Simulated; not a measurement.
# ThPb3 (Pm-3m): electron–phonon coupling and resistivity, part 2 of 3

Wanted: the electron–phonon coupling λ, α²F(ω) and the phonon-limited resistivity of ThPb3 (Pm-3m), on meshes from cheap to dear.

DFT PBEsol, scalar-relativistic, plane waves, PAW; PAW set soft_1.

So far. Step 3 (Ground state at the measured cell): Against step 2 (now occupations Methfessel-Paxton and smearing width 0.2 eV), the free energy moves by +1.8 meV an atom. Step 4 (Coupling and resistivity: q 2×2×2, k 4×4×4, scattering …): The run stops because a mode is imaginary on the scattering mesh, where no scattering rate is defined; denser k meshes, other smearings and, between solved wavevectors, finer q meshes show whether the instability is real.

## 5. Resistivity: q 2×2×2, k 6×6×6, scattering 8×8×8

The next rung changes the k mesh of the density and its response.

Input file input.yaml:

```yaml
crystal:
  lattice:
    - [4.855, 0.0, 0.0]
    - [0.0, 4.855, 0.0]
    - [0.0, 0.0, 4.855]
  atoms:
    - { symbol: Th, position: [0.0, 0.0, 0.0] }
    - { symbol: Pb, position: [0.0, 0.5, 0.5] }
    - { symbol: Pb, position: [0.5, 0.0, 0.5] }
    - { symbol: Pb, position: [0.5, 0.5, 0.0] }
kpoints:
  mp_grid: { grid: [6, 6, 6] }
hamiltonian:
  xc: pbesol
  pseudopotentials: { kind: paw, paw: { folder: soft_1 }, xc_functional: pbe }
scf:
  occupations: { method: methfessel_paxton, width: 0.2 }
output:
  eigenvalues: true
phonons:
  method: dfpt
  qmesh: [2, 2, 2]
  temperatures: { t_max: 400, t_step: 50 }
  qpath:
    path:
      - [[0.0, 0.0, 0.0], [0.0, 0.5, 0.0], [0.5, 0.5, 0.0], [0.0, 0.0, 0.0], [0.5, 0.5, 0.5], [0.0, 0.5, 0.0]]
      - [[0.5, 0.5, 0.5], [0.5, 0.5, 0.0]]
    npoints: 6
  electrical_resistivity:
    mesh: [8, 8, 8]
    temperatures: [20.0, 50.0, 80.0, 100.0, 150.0, 200.0, 273.0, 300.0, 400.0]
  superconductivity: { mesh: [8, 8, 8] }
```

On the command line:

```console
dft run input.yaml --threads 16 --pin off --max-ram 92160MiB --backend cuda --events-out ev --progress --plain --runs-dir out --max-vram 78GiB
```

Numbers of over 12 decimals in the logs are rounded to 6 here.

Output:

```text
[...]
Crystal: 4 atoms, lattice volume = 114.437 Å³
Basis set: ecut = 420 eV, 2205 PW (Γ), exchange–correlation on 72×72×72 points (8 copies of the dense FFT grid, shifted against one another)
Bands: 33, of which v1, the nominal top of the filled ones, is band 27 counted from 1 (26 counted from 0)
Symmetry: 48 space group operations
k-points: 20 of 216
[...]
SCF iter   1: F=—  HF=-48336.890585 eV  |F-HF|=—  |Δ(HF+E_count)|=         —  Δρ=6.53e-2  dr2=1.70e1  ethr=3.10e-3  ⟨swp⟩=7.0  Hψ=5554  notcnv=0
automatic band count: the SCF goes on with 39 bands, as 33 were too few: they end inside the smearing window of the response
[...]
SCF iter   2: F=—  HF=-48335.289116 eV  |F-HF|=—  |Δ(HF+E_count)|=    1.60e0  S|Δr|=    0.00e0  Δρ=3.93e-2  dr2=6.36e0  ethr=3.10e-3  ⟨swp⟩=3.2  Hψ=1554  notcnv=0  defer=20
[...]
SCF iter  11: F=-48334.246628 eV  HF=-48334.246628 eV  |F-HF|=2.91e-11  |Δ(HF+E_count)|=  7.28e-12  S|Δr|=    0.00e0  Δρ=5.94e-8  dr2=3.54e-12  ethr=1.00e-12  ⟨swp⟩=13.8  Hψ=5301  notcnv=0
SCF 1 converged in 11 iterations: F = -48334.246628 eV  dr2 = 3.54e-12
[...]
iter 1 solved again at ethr=4.13e-7 eV; its pass at ethr=3.10e-3 eV (dr2=2.23e-4 eV) is discarded
SCF iter   1: F=—  HF=-48334.246531 eV  |F-HF|=—  |Δ(HF+E_count)|=         —  Δρ=1.23e-6  dr2=1.42e-9  ethr=4.13e-7  ⟨swp⟩=4.1  Hψ=4668  notcnv=0
eigensolver tolerance schedule: the retry pair's looser diagonalisation over-reported the residual by 157336.62 of it (diagonalisation noise at an unbounded share of the residual, at the tolerance the schedule requests for it); recorded, not acted on — ethr = c·dr2/N_el stays at c = 1.0e-1
[...]
SCF iter   2: F=—  HF=-48334.246628 eV  |F-HF|=—  |Δ(HF+E_count)|=   9.73e-5  S|Δr|=    0.00e0  Δρ=5.09e-7  dr2=2.41e-10  ethr=2.62e-12  ⟨swp⟩=4.8  Hψ=2179  notcnv=0
[...]
SCF iter   6: F=-48334.246628 eV  HF=-48334.246628 eV  |F-HF|=7.28e-12  |Δ(HF+E_count)|=  7.28e-12  S|Δr|=    0.00e0  Δρ=9.98e-8  dr2=7.99e-12  ethr=1.00e-12  ⟨swp⟩=1.0  Hψ=1400  notcnv=0
SCF 2 converged in 6 iterations: F = -48334.246628 eV  dr2 = 7.99e-12
[...]
SCF 3 converged in 11 iterations: F = -48334.246628 eV  dr2 = 3.52e-12
[...]
SCF converged after 11 iterations
[...]
interpolated dispersion: 38 rows × 12 modes
[...]
zero-point energy: 0.050473 eV/cell   skipped modes (ω ≤ 0): 3   left out of the sums: 9.11e-5 of the cell's modes: C_V's classical limit lies that fraction below 3 k_B per atom; for a crystal, a wire or a layer, F and S can be off by more, and a phonons.interpolated_qmesh denser along its periods is the remedy for the sampling
--- Electrical resistivity: potentials and phonons of a 2×2×2 supercell ---
  scattering by harmonic phonons alone, with no dipole-dipole term; scattering by other electrons, impurities, surfaces and spin disorder is left out, and so is spin–orbit coupling
  the resistivity is that of a variational response, whose dependence on the energy is improved iteratively
  at the Fermi level of each mesh (of a tensor a third of its trace):
           mesh   spin    states/(eV spin)  plasma energy (eV)         λ      λ_tr    ħω_log (meV)
          8×8×8                    10.8388              6.1859    3.2762    4.9039           8.435
          4×4×4                     0.9576              5.3691    0.4333    0.4266           7.036
  resistivity on the deck's mesh, µΩ·cm:
     T (K)       trace/3  mesh converged            xx            yy            zz    lowest order   relaxation time
     20.00     4.2348e-1              no     4.2348e-1     4.2348e-1     4.2348e-1       7.0327e-1         4.2793e-1
     50.00      3.2026e0              no      3.2026e0      3.2026e0      3.2026e0        3.5097e0          3.2196e0
     80.00      5.8924e0              no      5.8924e0      5.8924e0      5.8924e0        6.0903e0          5.9401e0
    100.00      7.4979e0              no      7.4979e0      7.4979e0      7.4979e0        7.7026e0          7.5637e0
    150.00      1.1352e1              no      1.1352e1      1.1352e1      1.1352e1        1.1589e1          1.1459e1
    200.00      1.5139e1              no      1.5139e1      1.5139e1      1.5139e1        1.5404e1          1.5284e1
    273.00      2.0597e1              no      2.0597e1      2.0597e1      2.0597e1        2.0942e1          2.0799e1
    300.00      2.2619e1              no      2.2619e1      2.2619e1      2.2619e1        2.2988e1          2.2842e1
    400.00      3.0006e1              no      3.0006e1      3.0006e1      3.0006e1        3.0532e1          3.0306e1
  mean free path at 20 K (of a tensor a third of its trace): 346 nm by what each carries, 251 by the Fermi surface alone
[...]
the resistivity times a path that all electrons share, by the Fermi surface of the deck's mesh alone (a third of the trace): 1.061e-15 Ω·m²
  not converged in the mesh (λ; λ_tr; the resistivity at 20 K by 26.49 %; the resistivity at 50 K by 29.57 %; the resistivity at 80 K by 27.78 %; the resistivity at 100 K by 25.91 %; the resistivity at 150 K by 21.18 %; the resistivity at 200 K by 16.24 %; the resistivity at 273 K by 11.22 %; the resistivity at 300 K by 9.65 %; the resistivity at 400 K by 5.73 %): between neighbouring meshes, the two finest first, λ  [...]
  vibrations of 8 cells: unjudged by the run; compare a larger repeat
  the changes of the potential over all sites missed a rigid shift's by 0.00 % (the site terms' by 0.00 %)
  at the force constants' own smearing the fine mesh and the k-points of their solves give squared frequencies that differ by 18.3 % of the larger at the most, at (0, -0.5, -0.5)
--- Superconductivity: potentials and phonons of a 2×2×2 supercell ---
           mesh         λ    ħω_log (meV)  μ* declared at (meV)
          8×8×8    3.2762           8.435                9.047
          4×4×4    0.4333           7.036                7.957
  λ by the species' shares of the modes' patterns: Th 0.3969, Pb 2.8793
  with the Fermi level up to 13.4 meV (the hardest mode) off, states and modes as they are: density of states 1.4654 to 10.8388 /eV of one spin and cell, λ 0.6572 to 3.2762
  transition temperature on the deck's mesh (K), isotropic and anisotropic, restricted to the Fermi surface (FSR) and over the full bandwidth (FBW), and the last with the density of states resolved in a narrower window:
        μ*   McMillan   Allen–Dynes      iso. FSR      iso. FBW    aniso. FSR    aniso. FBW  narrow window
      0.08     18.832        24.812        25.476         5.286        25.499         6.770          7.869
      0.10     18.277        23.679        24.287         5.013        24.311         6.462          7.348
      0.12     17.717        22.602        23.117         4.741        23.143         6.154          6.849
      0.13     17.435        22.083        22.540         4.606        22.567         6.000          6.608
      0.14     17.151        21.575        21.969         4.472        21.997         5.846          6.372
      0.16     16.580        20.590        20.843         4.206        20.873         5.539          5.917
      0.20     15.422        18.725        18.663         3.683        18.698         4.930          5.071
  isotope coefficients −∂ln Tc/∂ln M under μ* = 0.13, the force constants as they are, of the isotropic transitions restricted to the Fermi surface and over the full bandwidth: Th 0.051 and 0.045, Pb 0.428 and 0.205
  gaps at the Fermi level over the full bandwidth under μ* = 0.1, 1.615 K: 0.787 to 1.238 meV
[...]
not converged in the mesh (λ, the transition temperature): between neighbouring meshes, the two finest first, λ moves by 86.77 % and the anisotropic transition temperature over the full bandwidth at μ* = 0.13 by 95.47 %; converged means that the two finest part by at most 2.00 % and 5.00 %
  vibrations of 8 cells: unjudged by the run; compare a larger repeat
[...]
```

The job ended after 24 s (1 × NVIDIA GB200 with 16 threads of Arm Neoverse V2, shared host; peak memory 4.3 GiB; 2.3 min of CPU time).

Numbers from this step:

- zero-point energy: 0.05047 eV/cell
- share of imaginary modes in the plain interpolation between solved wavevectors: 0
- highest frequency, solved or plainly interpolated: 108.5 cm⁻¹
- Debye temperature (second moment): 133 K
- resistivity at 300 K: 22.62 μΩ cm
- coupling constant λ: 3.276
- density of states at the Fermi level: 10.84 states/eV a spin and cell
- log mean phonon energy ħω_log: 8.435 meV
- transport coupling constant λ_tr: 4.904, 4.904, 4.904 (xx, yy, zz)
- Drude plasma energy: 6.186, 6.186, 6.186 eV (xx, yy, zz)
- resistivity times mean free path: 10.61, 10.61, 10.61 × 10⁻¹⁶ Ω m² (xx, yy, zz)
- second-moment phonon energy ħω₂: 9.047 meV

The Eliashberg function α²F has structure finer than the step of the table below, so its rows give means over 0.5 meV, whole bins alone (the curve runs from 0.052 to 13.3 meV). Peaks (meV: height): α²F 9.24: 18.7, 11.12: 14.6; α²F tr 4.96: 2.08, 6.01: 4.56, 8.20: 2.55, 8.83: 2.90, 11.23: 2.79, 11.96: 3.63.

The Eliashberg function α²F by phonon energy; means over each step:

```
phonon energy (meV)      α²F   α²F tr
                0.5   2.5e-5   1.2e-4
                1.0   4.2e-4  0.00135
                1.5  0.00572   0.0195
                2.0   0.0161   0.0603
                2.5   0.0318    0.140
                3.0   0.0748    0.374
                3.5    0.105    0.570
                4.0    0.196     1.01
                4.5    0.447     1.56
                5.0    0.633     1.91
                5.5    0.311    0.905
                6.0    0.824     3.60
                6.5    0.506     2.83
                7.0    0.482     2.16
                7.5    0.409     1.80
                8.0    0.478     1.91
                8.5    0.454     1.73
                9.0     6.51     2.39
                9.5     8.14     1.52
               10.0    0.410     1.19
               10.5    0.236    0.589
               11.0     6.17     1.41
               11.5     1.10     2.01
               12.0    0.904     3.15
               12.5    0.494     2.05
               13.0   0.0761    0.258
```

Resistivity, by row:

```
T (K)  ρ_xx (μΩ cm)    ρ_yy    ρ_zz  ρ by Ziman's lowest order, mean  ρ by relaxation times, mean  within 2 % of the coarser mesh
   20        0.4235  0.4235  0.4235                           0.7033                       0.4279                              no
   50         3.203   3.203   3.203                             3.51                         3.22                              no
   80         5.892   5.892   5.892                             6.09                         5.94                              no
  100         7.498   7.498   7.498                            7.703                        7.564                              no
  150         11.35   11.35   11.35                            11.59                        11.46                              no
  200         15.14   15.14   15.14                             15.4                        15.28                              no
  273          20.6    20.6    20.6                            20.94                         20.8                              no
  300         22.62   22.62   22.62                            22.99                        22.84                              no
  400         30.01   30.01   30.01                            30.53                        30.31                              no
```

By its own test the run is not converged in the mesh. λ = 3.28 and 22.6 μΩ cm at 300 K. The run's own test puts 10 % between its two finest meshes on the component of the resistivity at 300 K that moves most, so it is not converged. By the run's own test λ moves by 87 % between its two finest scattering meshes.

## 6. Coupling and resistivity: q 3×3×3, k 9×9×9, scattering 12×12×12

The next rung changes the q mesh, which sets the reach of the force constants and couplings; the k mesh of the density and its response; the scattering mesh, which samples the Fermi surface.

Edit input.yaml of step 5 so:

```diff
@@ -11,3 +11,3 @@
 kpoints:
-  mp_grid: { grid: [6, 6, 6] }
+  mp_grid: { grid: [9, 9, 9] }
 hamiltonian:
@@ -21,3 +21,3 @@
   method: dfpt
-  qmesh: [2, 2, 2]
+  qmesh: [3, 3, 3]
   temperatures: { t_max: 400, t_step: 50 }
@@ -29,4 +29,4 @@
   electrical_resistivity:
-    mesh: [8, 8, 8]
+    mesh: [12, 12, 12]
     temperatures: [20.0, 50.0, 80.0, 100.0, 150.0, 200.0, 273.0, 300.0, 400.0]
-  superconductivity: { mesh: [8, 8, 8] }
+  superconductivity: { mesh: [12, 12, 12] }
```

Output:

```text
[...]
concurrent solve slots: 12 of 16 are kept, ahead of what memory takes: no pass of the eigensolver takes more rounds on 12
[...]
Crystal: 4 atoms, lattice volume = 114.437 Å³
Basis set: ecut = 420 eV, 2205 PW (Γ), exchange–correlation on 72×72×72 points (8 copies of the dense FFT grid, shifted against one another)
Bands: 33, of which v1, the nominal top of the filled ones, is band 27 counted from 1 (26 counted from 0)
Symmetry: 48 space group operations
k-points: 35 of 729
[...]
0.12      2.038         2.103         1.898         1.914         1.935         1.944          1.945
      0.13      1.843         1.899         1.694         1.707         1.730         1.737          1.737
      0.14      1.657         1.705         1.503         1.514         1.538         1.544          1.544
      0.16      1.312         1.347         1.159         1.167         1.192         1.197          1.196
      0.20      0.742         0.759         0.626         0.633         0.655         0.659          0.658
[...]
vibrations of 27 cells: unjudged by the run; compare a larger repeat
[...]
[key lines of the parts left out:]
SCF converged after 11 iterations
```

It took 44 s on 1 × NVIDIA GB200 with 16 threads; peak memory 5.7 GiB; 5.5 min of CPU time.

This step gave:

- zero-point energy: 0.04951 eV/cell
- highest frequency, solved or plainly interpolated: 107 cm⁻¹
- Debye temperature (second moment): 130 K
- resistivity at 300 K: 21.76 μΩ cm
- coupling constant λ: 0.6719
- density of states at the Fermi level: 1.526 states/eV a spin and cell
- log mean phonon energy ħω_log: 6.737 meV
- transport coupling constant λ_tr: 0.6791, 0.6791, 0.6791 (xx, yy, zz)
- Drude plasma energy: 6.202, 6.202, 6.202 eV (xx, yy, zz)
- resistivity times mean free path: 10.38, 10.38, 10.38 × 10⁻¹⁶ Ω m² (xx, yy, zz)
- second-moment phonon energy ħω₂: 7.846 meV

By its own test the run is not converged in the mesh. λ = 0.672 and 21.8 μΩ cm at 300 K, against 3.28 and 22.6 in the run with q 2×2×2, k 6×6×6, scattering 8×8×8 (-79.5 % and -3.8 %). By the run's own test λ moves by 838 % between its two finest scattering meshes.

## 7. Electron–phonon run: q 3×3×3, k 12×12×12, scattering 16×16×16

The next rung changes the k mesh of the density and its response; the scattering mesh, which samples the Fermi surface.

Edit input.yaml of step 6 so:

```diff
@@ -11,3 +11,3 @@
 kpoints:
-  mp_grid: { grid: [9, 9, 9] }
+  mp_grid: { grid: [12, 12, 12] }
 hamiltonian:
@@ -29,4 +29,4 @@
   electrical_resistivity:
-    mesh: [12, 12, 12]
+    mesh: [16, 16, 16]
     temperatures: [20.0, 50.0, 80.0, 100.0, 150.0, 200.0, 273.0, 300.0, 400.0]
-  superconductivity: { mesh: [12, 12, 12] }
+  superconductivity: { mesh: [16, 16, 16] }
```

Output:

```text
[...]
Crystal: 4 atoms, lattice volume = 114.437 Å³
Basis set: ecut = 420 eV, 2205 PW (Γ), exchange–correlation on 72×72×72 points (8 copies of the dense FFT grid, shifted against one another)
Bands: 33, of which v1, the nominal top of the filled ones, is band 27 counted from 1 (26 counted from 0)
Symmetry: 48 space group operations
k-points: 84 of 1728
[...]
0.12      3.028         3.150         2.892         2.903         2.921         2.929          2.928
      0.13      2.803         2.912         2.645         2.654         2.674         2.681          2.680
      0.14      2.585         2.681         2.409         2.416         2.438         2.443          2.443
      0.16      2.169         2.243         1.971         1.977         2.000         2.004          2.004
      0.20      1.432         1.474         1.240         1.242         1.267         1.268          1.270
[...]
vibrations of 27 cells: unjudged by the run; compare a larger repeat
[...]
[key lines of the parts left out:]
SCF converged after 11 iterations
```

It took 54 s on 1 × NVIDIA GB200 with 16 threads; peak memory 5.7 GiB.

This step gave:

```yaml
zero_point_energy: 0.05033 eV/cell
highest_frequency_solved_or_plainly_interpolated: 106.7 cm⁻¹
debye_temperature_second_moment: 132 K
resistivity_at_300_k: 22.88 μΩ cm
coupling_constant_lambda: 0.7836
density_of_states_at_the_fermi_level: 1.728 states/eV a spin and cell
log_mean_phonon_energy_omega_log: 6.708 meV
transport_coupling_constant_lambda_tr: 0.7848, 0.7848, 0.7848 (xx, yy, zz)
drude_plasma_energy: 6.323, 6.323, 6.323 eV (xx, yy, zz)
resistivity_times_mean_free_path: 9.489, 9.489, 9.489 × 10⁻¹⁶ Ω m² (xx, yy, zz)
second_moment_phonon_energy_omega: 7.83 meV
```

Solved on the 3×3×3 mesh alone; all other wavevectors are interpolated. Phonon branches along the path, in cm⁻¹:

```
    point  branch 1  branch 2  branch 3  branch 4  branch 9  branch 10  branch 11  branch 12
        Γ         0         0         0        70        76        107        107        107
  halfway        26        26        42        62        78         97        100        100
        X        41        41        49        49        85         85         90         90
  halfway        39        40        46        53        83         86         90         94
        M        38        38        42        50        84         91         94         94
  halfway        24        37        51        59        84         92         94        100
        Γ         0         0         0        70        76        107        107        107
  halfway        30        30        54        56        79         88        101        101
        R        44        44        46        46        88        105        105        105
  halfway        40        42        43        51        85         91         96        101
        X        41        41        49        49        85         85         90         90
jump to R        44        44        46        46        88        105        105        105
  halfway        43        43        43        48        88         98        101        101
        M        38        38        42        50        84         91         94         94
```

By its own test the run is not converged in the mesh. λ = 0.784 and 22.9 μΩ cm at 300 K, against 0.672 and 21.8 in the run with q 3×3×3, k 9×9×9, scattering 12×12×12 (+16.6 % and +5.1 %). By the run's own test λ moves by 16 % between its two finest scattering meshes.

(Part 2 of 3 ends here.)

[Logs are printed without paths, hosts, clocks, repeated set-up lines and the standing remarks that a program may print on its own settings, such as how far it seeks lower states.]

[Hosts, paths, dates, database ids (printed as entryN), source tags and the programs' standing remarks are cut or masked in the printed files.]
